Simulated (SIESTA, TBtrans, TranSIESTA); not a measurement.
**Green-function transport: 1,2-ethanedithiolate between two Na chains (relaxed at zero bias, lead layers held)**

Aim: the current through 1,2-ethanedithiolate between two Na chains (relaxed at zero bias, lead layers held) as the bias grows, with the potential solved under bias. The current runs along the third cell vector; the first and last atoms are layers of the leads.

Method: PBE, numerical atomic orbitals (DZP), PseudoDojo norm-conserving files converted to PSML; Green functions with half-infinite leads, in the first sound run; inputs show where later runs differ, in SIESTA 5.4.2, TranSIESTA 5.4.2 and TBtrans 5.4.2.

**1. The starting structure**

The cell holds 18 atoms: 10 Na, 2 S, 4 H and 2 C. Cell: a = 9.406 Å, b = 9.000 Å, c = 38.239 Å, α = 90.0°, β = 90.0°, γ = 90.0°. Regions: left electrode layer, 3 atoms (3 Na); scattering region, 12 atoms (4 Na, 2 S, 4 H and 2 C); right electrode layer, 3 atoms (3 Na). Vacuum lies along a and b. The structure's axis is c.

**2. Relaxation with the leads held**

Contact distances set the coupling to the leads, so they are relaxed before any transport step; the lead layers are held so that they stay copies of the electrode cell.

RELAX.fdf reads:

```
SystemLabel RELAX
NumberOfAtoms 18
NumberOfSpecies 4
%block ChemicalSpeciesLabel
  1 11 Na
  2 16 S
  3 1 H
  4 6 C
%endblock ChemicalSpeciesLabel
LatticeConstant 1.0 Ang
%block LatticeVectors
  9.406386 0.000000 0.000000
  0.000000 9.000000 0.000000
  0.000000 0.000000 38.239336
%endblock LatticeVectors
AtomicCoordinatesFormat Ang
%block AtomicCoordinatesAndAtomicSpecies
  4.703193 4.500000 1.650000 1
  4.703193 4.500000 4.950000 1
  4.703193 4.500000 8.250000 1
  4.703193 4.500000 11.550000 1
  4.703193 4.500000 14.850000 1
  5.565202 5.262153 17.237166 2
  5.636681 3.351197 18.681060 3
  3.250001 4.170706 18.724232 3
  5.405347 4.410109 18.837274 4
  4.001041 4.589899 19.402062 4
  6.156386 4.829305 19.515103 3
  3.769708 5.648811 19.558278 3
  3.841183 3.737853 21.002168 2
  4.703193 4.500000 23.389336 1
  4.703193 4.500000 26.689336 1
  4.703193 4.500000 29.989336 1
  4.703193 4.500000 33.289336 1
  4.703193 4.500000 36.589336 1
%endblock AtomicCoordinatesAndAtomicSpecies
XC.Functional GGA
XC.Authors PBE
PAO.BasisSize DZP
PAO.EnergyShift 0.01 Ry
PAO.SplitNorm 0.15
Mesh.Cutoff 300 Ry
ElectronicTemperature 800 K
Spin non-polarized
MaxSCFIterations 100
SCF.MustConverge false
SCF.DM.Tolerance 0.0002
SCF.H.Tolerance 0.002 eV
SCF.Mixer.Method Pulay
SCF.Mixer.Weight 0.1
SCF.Mixer.History 10
WriteMullikenPop 1
%block kgrid.MonkhorstPack
  1 0 0 0.0
  0 1 0 0.0
  0 0 3 0.0
%endblock kgrid.MonkhorstPack
MD.TypeOfRun Broyden
MD.Steps 40
MD.MaxForceTol 0.05 eV/Ang
MD.MaxDispl 0.15 Ang
Geometry.Must.Converge false
WriteForces true
WriteMDXmol true
%block Geometry.Constraints
  atom [1 -- 3]
  atom [16 -- 18]
%endblock Geometry.Constraints
```

The run is started by

```
> OMP_NUM_THREADS=1 mpirun -n 4 siesta RELAX.fdf > relax.out
```

What it wrote:

```text
[set-up: chosen lines alone; mixer, timer, moment and ruler lines and repeats of a warning are left out throughout]
                           *  WELCOME TO SIESTA  *
reinit: Reading from file RELAX.fdf
reinit: System Label: RELAX
Semicore shell(s) with  8 electrons included in the valence for Na
%block PAO.Basis                 # Define Basis set
# WARNING: This information might be incomplete!
Na                    4                    # Species label, number of l-shells
 n=2   0   1                         # n, l, Nzeta
   2.609
   1.000
 n=3   0   2                         # n, l, Nzeta
   8.808      6.635
   1.000      1.000
 n=2   1   1                         # n, l, Nzeta
   3.003
   1.000
 n=3   1   1                         # n, l, Nzeta
   8.808
   1.000
S                     2                    # Species label, number of l-shells
 n=3   0   2                         # n, l, Nzeta
   4.449      3.085
   1.000      1.000
 n=3   1   2 P   1                   # n, l, Nzeta, Polarization, NzetaPol
   5.501      3.851
   1.000      1.000
H                     1                    # Species label, number of l-shells
 n=1   0   2 P   1                   # n, l, Nzeta, Polarization, NzetaPol
   5.233      3.529
   1.000      1.000
C                     2                    # Species label, number of l-shells
 n=2   0   2                         # n, l, Nzeta
   4.484      3.048
   1.000      1.000
 n=2   1   2 P   1                   # n, l, Nzeta, Polarization, NzetaPol
   5.436      3.692
   1.000      1.000
%endblock PAO.Basis
siesta: System type = slab
initatomlists: Number of atoms, orbitals, and projectors:     18   162   152
redata: Spin configuration                          = none
redata: Mesh Cutoff                                 =   300.0000 Ry
redata: Max. number of SCF Iter                     =      100
Total number of electrons:   114.000000
siesta: k-grid: Number of k-points = 2
  [ 1 -- 3 ]
  [ 16 -- 18 ]
                        Begin Broyden opt. move =      0
Attempting to read DM from file... Failed...
InitMesh: MESH = 100 x 96 x 400 = 3840000
InitMesh: Mesh cutoff (required, used) =   300.000   302.414 Ry
[...]
iscf     Eharris(eV)        E_KS(eV)     FreeEng(eV)     dDmax    Ef(eV) dHmax(eV)
   scf:    1   -13404.937619   -13407.842285   -13407.934690  1.903473 -2.774546 15.635823
   scf:    2   -13410.701064   -13410.949422   -13411.035379  0.211946 -2.906014  8.597393
   scf:    3   -13412.024667   -13412.504097   -13412.587330  0.169677 -3.054029  7.288935
   scf:    4   -13114.744909   -13322.217437   -13322.421513  1.374858 -2.335186 41.731011
   scf:    5   -13432.120356   -13386.020257   -13386.258689  0.483112 -2.684674 23.308430
   scf:    6   -13421.359880   -13406.885924   -13407.125084  0.341889 -2.916544 12.186682
   scf:    7   -13412.327334   -13409.794681   -13410.046187  0.158881 -2.977474  9.604187
   scf:    8   -13410.164560   -13414.214644   -13414.332859  0.355306 -3.138452  3.287021
   scf:    9   -13414.842530   -13414.582608   -13414.730983  0.044325 -3.119231  1.838008
   scf:   10   -13414.363132   -13414.481655   -13414.626315  0.020347 -3.118425  2.359387
   scf:   11   -13414.765064   -13414.643644   -13414.806359  0.036517 -3.101951  1.481758
   scf:   12   -13414.763729   -13414.718076   -13414.892709  0.028794 -3.089780  0.738505
[... 226 or more further cycles, with the geometry moves between them ...]
   scf:    1   -13414.426037   -13415.047664   -13415.176614  0.049314 -3.027755  1.463742
   scf:    2   -13042.920206   -13292.191312   -13292.342964  1.415383 -2.284422 46.852475
   scf:    3   -13416.616121   -13415.148221   -13415.290649  1.388642 -3.019004  0.439449
   scf:    4   -13415.153807   -13415.151579   -13415.296536  0.005236 -3.017432  0.288579
   scf:    5   -13415.136709   -13415.148501   -13415.300407  0.014832 -3.013402  0.127849
   scf:    6   -13415.152824   -13415.152352   -13415.300285  0.008839 -3.017741  0.134119
   scf:    7   -13415.148323   -13415.150952   -13415.301220  0.005188 -3.016340  0.022566
   scf:    8   -13415.150886   -13415.150920   -13415.301226  0.000260 -3.016553  0.021596
   scf:    9   -13415.152673   -13415.152020   -13415.300977  0.002936 -3.017787  0.071999
   scf:   10   -13415.149624   -13415.151008   -13415.301244  0.002846 -3.016878  0.013469
   scf:   11   -13415.151310   -13415.151161   -13415.301252  0.000323 -3.016970  0.004929
   scf:   12   -13415.151310   -13415.151236   -13415.301253  0.000165 -3.017017  0.000290
SCF Convergence by DM+H criterion
max |DM_out - DM_in|         :     0.0001650292
max |H_out - H_in|      (eV) :     0.0002897076
SCF cycle converged after 12 iterations
[...]
siesta: E_KS(eV) =           -13415.1512
[...]
Max    0.044162    constrained
[...]
outcoor: Relaxed atomic coordinates (Ang):
[...]
siesta: Final energy (eV):
siesta:  Band Struct. =   -3042.415089
siesta:       Kinetic =    8092.629834
siesta:       Hartree =   10278.194878
siesta:         Edftu =       0.000000
siesta:       Eso     =       0.000000
siesta:    Ext. field =       0.000000
siesta:         Exch. =   -2068.433764
siesta:         Corr. =    -125.571488
siesta:     Bulk bias =       0.000000
siesta:   Exch.-corr. =   -2194.005251
siesta:  Ion-electron =  -28928.025395
siesta:       Ion-ion =    -663.945301
siesta:       Ekinion =       0.000000
siesta: D3 dispersion =       0.000000
siesta:         Total =  -13415.151236
siesta:         Fermi =      -3.017017
siesta: Atomic forces (eV/Ang):
siesta:      1    0.000119    0.000066   -0.017469
siesta:      2   -0.000143   -0.000059    0.009296
siesta:      3   -0.001973   -0.000707    0.055553
siesta:      4   -0.002371    0.005507   -0.012948
siesta:      5   -0.019471   -0.005072    0.044144
siesta:      6    0.008976    0.011711    0.007479
siesta:      7   -0.000588    0.013778   -0.003964
siesta:      8   -0.000930    0.008181   -0.005130
siesta:      9   -0.001315   -0.001254   -0.006202
siesta:     10    0.001276    0.001092    0.006116
siesta:     11    0.000996   -0.008141    0.005210
siesta:     12    0.000556   -0.013683    0.004002
siesta:     13   -0.008961   -0.011666   -0.007491
siesta:     14    0.019462    0.005063   -0.044162
siesta:     15    0.002369   -0.005509    0.012953
siesta:     16    0.001973    0.000707   -0.055553
siesta:     17    0.000143    0.000059   -0.009296
siesta:     18   -0.000119   -0.000066    0.017469
siesta: ----------------------------------------
siesta:    Tot    0.000001    0.000007    0.000006
[...]
WARNING: BASIS_ENTHALPY and BASIS_HARRIS_ENTHALPY files are deprecated. They will be removed in future releases.
[...]
Mulliken Atomic Populations:
Atom #   charge [q] valence [e]  Species
     1     0.002420    8.997580  Na
     2    -0.007458    9.007458  Na
     3     0.011600    8.988400  Na
     4     0.011475    8.988525  Na
     5     0.254118    8.745882  Na
     6    -0.333153    6.333153  S
     7    -0.187192    1.187192  H
     8    -0.179705    1.179705  H
     9     0.427896    3.572104  C
    10     0.427895    3.572105  C
    11    -0.179705    1.179705  H
    12    -0.187192    1.187192  H
    13    -0.333153    6.333153  S
    14     0.254117    8.745883  Na
    15     0.011475    8.988525  Na
    16     0.011600    8.988400  Na
    17    -0.007458    9.007458  Na
    18     0.002420    8.997580  Na
--------------------
 Total     0.000000
[...]
Job completed
Job completed
```

Elapsed: 7.5 min, on 4 MPI ranks of Arm Neoverse V1, shared host; peak memory 1.4 GiB.

Relaxation path (22 of 27):

```csv
step,energy less that of the first step (eV)
1,0.0000
2,-0.0845
3,-0.1177
5,-0.1914
6,-0.2159
7,-0.2443
8,-0.2313
10,-0.2608
11,-0.2771
12,-0.2772
13,-0.2912
15,-0.3244
16,-0.3508
17,-0.3829
18,-0.4052
20,-0.4139
21,-0.4122
22,-0.4107
23,-0.4089
25,-0.3995
26,-0.3997
27,-0.4019
```

The atoms that moved most (Å):

```csv
atom,dx,dy,dz,length
Na5,-0.146,-0.094,0.500,0.529
Na14,0.146,0.094,-0.500,0.529
S6,0.085,0.225,0.094,0.258
S13,-0.085,-0.225,-0.094,0.258
H8,-0.016,0.075,-0.047,0.090
H11,0.016,-0.075,0.047,0.090
H7,-0.022,-0.001,-0.080,0.083
H12,0.022,0.001,0.080,0.083
```

Final coordinates:

```cif
data_structure
_symmetry_space_group_name_H-M 'P 1'
_symmetry_Int_Tables_number 1
_cell_length_a 9.4064
_cell_length_b 9.0000
_cell_length_c 38.2393
_cell_angle_alpha 90.000
_cell_angle_beta 90.000
_cell_angle_gamma 90.000
_cell_volume 3237.25
loop_
_atom_site_label
_atom_site_type_symbol
_atom_site_fract_x
_atom_site_fract_y
_atom_site_fract_z
_atom_site_occupancy
Na1 Na 0.50000 0.50000 0.04315 1
Na2 Na 0.50000 0.50000 0.12945 1
Na3 Na 0.50000 0.50000 0.21575 1
Na4 Na 0.50006 0.49966 0.30263 1
Na5 Na 0.48443 0.48959 0.40141 1
S6 S 0.60065 0.60966 0.45323 1
H7 H 0.59695 0.37229 0.48644 1
H8 H 0.34380 0.47177 0.48842 1
C9 C 0.57482 0.49211 0.49191 1
C10 C 0.42518 0.50789 0.50809 1
H11 H 0.65620 0.52823 0.51158 1
H12 H 0.40305 0.62771 0.51356 1
S13 S 0.39935 0.39034 0.54677 1
Na14 Na 0.51557 0.51041 0.59859 1
Na15 Na 0.49994 0.50034 0.69737 1
Na16 Na 0.50000 0.50000 0.78425 1
Na17 Na 0.50000 0.50000 0.87055 1
Na18 Na 0.50000 0.50000 0.95685 1
```

This step gave:

```yaml
free_energy: -13415.3013 eV
fermi_energy: -3.017 eV
orbitals: 162
largest_force_component_on_a_free_atom: 0.04416 eV/Å
geometry_steps: 28
```

The path lists 27 of the run's 28 geometries; the energy of the last one is missing from the table. From the first geometry to the last the energy changes by -0.413 eV.

**3. The electrode**

This step: PBE, numerical atomic orbitals (DZP), PseudoDojo norm-conserving files converted to PSML; periodic bulk run (SIESTA 5.4.2).

System of this step: principal layer of the lead. The cell holds 3 atoms: 3 Na. Cell: a = 9.406 Å, b = 9.000 Å, c = 9.900 Å, α = 90.0°, β = 90.0°, γ = 90.0°. Vacuum lies along a and b. The structure's axis is c.

First the electrode alone: a periodic run of one principal layer, saved for the self-energies. Its Fermi level is the reference for all that follows.

ELEC.fdf reads:

```
SystemLabel ELEC
NumberOfAtoms 3
NumberOfSpecies 4
%block ChemicalSpeciesLabel
  1 11 Na
  2 16 S
  3 1 H
  4 6 C
%endblock ChemicalSpeciesLabel
LatticeConstant 1.0 Ang
%block LatticeVectors
  9.406386 0.000000 0.000000
  0.000000 9.000000 0.000000
  0.000000 0.000000 9.900000
%endblock LatticeVectors
AtomicCoordinatesFormat Ang
%block AtomicCoordinatesAndAtomicSpecies
  4.703193 4.500000 1.650000 1
  4.703193 4.500000 4.950000 1
  4.703193 4.500000 8.250000 1
%endblock AtomicCoordinatesAndAtomicSpecies
XC.Functional GGA
XC.Authors PBE
PAO.BasisSize DZP
PAO.EnergyShift 0.01 Ry
PAO.SplitNorm 0.15
Mesh.Cutoff 300 Ry
ElectronicTemperature 300 K
Spin non-polarized
MaxSCFIterations 200
SCF.MustConverge true
SCF.DM.Tolerance 0.0001
SCF.H.Tolerance 0.001 eV
SCF.Mixer.Method Pulay
SCF.Mixer.Weight 0.1
SCF.Mixer.History 10
WriteMullikenPop 1
%block kgrid.MonkhorstPack
  1 0 0 0.0
  0 1 0 0.0
  0 0 32 0.0
%endblock kgrid.MonkhorstPack
Diag.ParallelOverK true
TS.HS.Save true
TS.DE.Save true
```

The run is started by

```
> OMP_NUM_THREADS=1 mpirun -n 4 siesta ELEC.fdf > main.lead.out
```

What it wrote:

```text
[set-up: chosen lines alone; mixer, timer, moment and ruler lines and repeats of a warning are left out throughout]
                           *  WELCOME TO SIESTA  *
reinit: Reading from file ELEC.fdf
reinit: System Label: ELEC
Semicore shell(s) with  8 electrons included in the valence for Na
%block PAO.Basis                 # Define Basis set
# WARNING: This information might be incomplete!
Na                    4                    # Species label, number of l-shells
 n=2   0   1                         # n, l, Nzeta
   2.609
   1.000
 n=3   0   2                         # n, l, Nzeta
   8.808      6.635
   1.000      1.000
 n=2   1   1                         # n, l, Nzeta
   3.003
   1.000
 n=3   1   1                         # n, l, Nzeta
   8.808
   1.000
S                     2                    # Species label, number of l-shells
 n=3   0   2                         # n, l, Nzeta
   4.449      3.085
   1.000      1.000
 n=3   1   2 P   1                   # n, l, Nzeta, Polarization, NzetaPol
   5.501      3.851
   1.000      1.000
H                     1                    # Species label, number of l-shells
 n=1   0   2 P   1                   # n, l, Nzeta, Polarization, NzetaPol
   5.233      3.529
   1.000      1.000
C                     2                    # Species label, number of l-shells
 n=2   0   2                         # n, l, Nzeta
   4.484      3.048
   1.000      1.000
 n=2   1   2 P   1                   # n, l, Nzeta, Polarization, NzetaPol
   5.436      3.692
   1.000      1.000
%endblock PAO.Basis
siesta: System type = slab
initatomlists: Number of atoms, orbitals, and projectors:      3    27    24
redata: Spin configuration                          = none
redata: Mesh Cutoff                                 =   300.0000 Ry
redata: Max. number of SCF Iter                     =      200
Total number of electrons:    27.000000
siesta: k-grid: Number of k-points = 17
Attempting to read DM from file... Failed...
InitMesh: MESH = 100 x 96 x 108 = 1036800
InitMesh: Mesh cutoff (required, used) =   300.000   312.361 Ry
[...]
iscf     Eharris(eV)        E_KS(eV)     FreeEng(eV)     dDmax    Ef(eV) dHmax(eV)
   scf:    1    -3729.004809    -3727.277751    -3727.281547  0.713489 -2.597857  1.651020
   scf:    2    -3727.288471    -3727.283134    -3727.286930  0.007529 -2.613456  1.455243
   scf:    3    -3727.318221    -3727.301799    -3727.305599  0.053769 -2.726715  0.022809
   scf:    4    -3727.301781    -3727.301796    -3727.305599  0.004699 -2.716218  0.076734
   scf:    5    -3727.301874    -3727.301837    -3727.305639  0.002153 -2.708692  0.012383
   scf:    6    -3727.301839    -3727.301838    -3727.305641  0.000336 -2.707320  0.000355
mix: Pulay -- inversion failed, > SVD [rank/size] 3 / 5
   scf:    7    -3727.301838    -3727.301838    -3727.305641  0.000011 -2.707367  0.000003
SCF Convergence by DM+H criterion
max |DM_out - DM_in|         :     0.0000106406
max |H_out - H_in|      (eV) :     0.0000029233
SCF cycle converged after 7 iterations
[...]
siesta: E_KS(eV) =            -3727.3018
[...]
Max    0.000000    constrained
[...]
siesta: Final energy (eV):
siesta:  Band Struct. =    -840.280202
siesta:       Kinetic =    2280.123550
siesta:       Hartree =    2646.635049
siesta:         Edftu =       0.000000
siesta:       Eso     =       0.000000
siesta:    Ext. field =       0.000000
siesta:         Exch. =    -530.458199
siesta:         Corr. =     -29.246105
siesta:     Bulk bias =       0.000000
siesta:   Exch.-corr. =    -559.704304
siesta:  Ion-electron =   -7687.507565
siesta:       Ion-ion =    -406.848568
siesta:       Ekinion =       0.000000
siesta: D3 dispersion =       0.000000
siesta:         Total =   -3727.301838
siesta:         Fermi =      -2.707367
[...]
WARNING: BASIS_ENTHALPY and BASIS_HARRIS_ENTHALPY files are deprecated. They will be removed in future releases.
[...]
Mulliken Atomic Populations:
Atom #   charge [q] valence [e]  Species
     1    -0.000000    9.000000  Na
     2    -0.000000    9.000000  Na
     3     0.000000    9.000000  Na
--------------------
 Total    -0.000000
[...]
Job completed
Job completed
```

Run time: 4.5 s. Hardware: 4 MPI ranks; peak memory 0.83 GiB.

Numbers from this step:

```yaml
free_energy: -3727.3056 eV
fermi_energy: -2.707 eV
orbitals: 27
largest_coupling_past_the_next_principal_layer: 0 eV
```

SIESTA lists orbital radii in bohr. The longest on the lead's atoms, 8.81 bohr, is 4.66 Å, so two such orbitals overlap up to 9.32 Å; the nearest atoms of layers two apart are 13.20 Å apart. The projectors of the pseudopotentials let the Hamiltonian reach a little farther than the overlap.

A principal layer may touch only the next one. The stored Hamiltonian has no element past the next layer.

(Continued in part 2 of 4.)

[Logs are printed without paths, hosts, clocks, repeated set-up lines and the standing remarks that a program may print on its own settings, such as how far it seeks lower states.]

[Hosts, paths, dates, database ids (printed as entryN), source tags and the programs' standing remarks are cut or masked in the printed files.]

[The hand estimate by Mott's formula is printed only where it lies within 25 % of the full integral.]
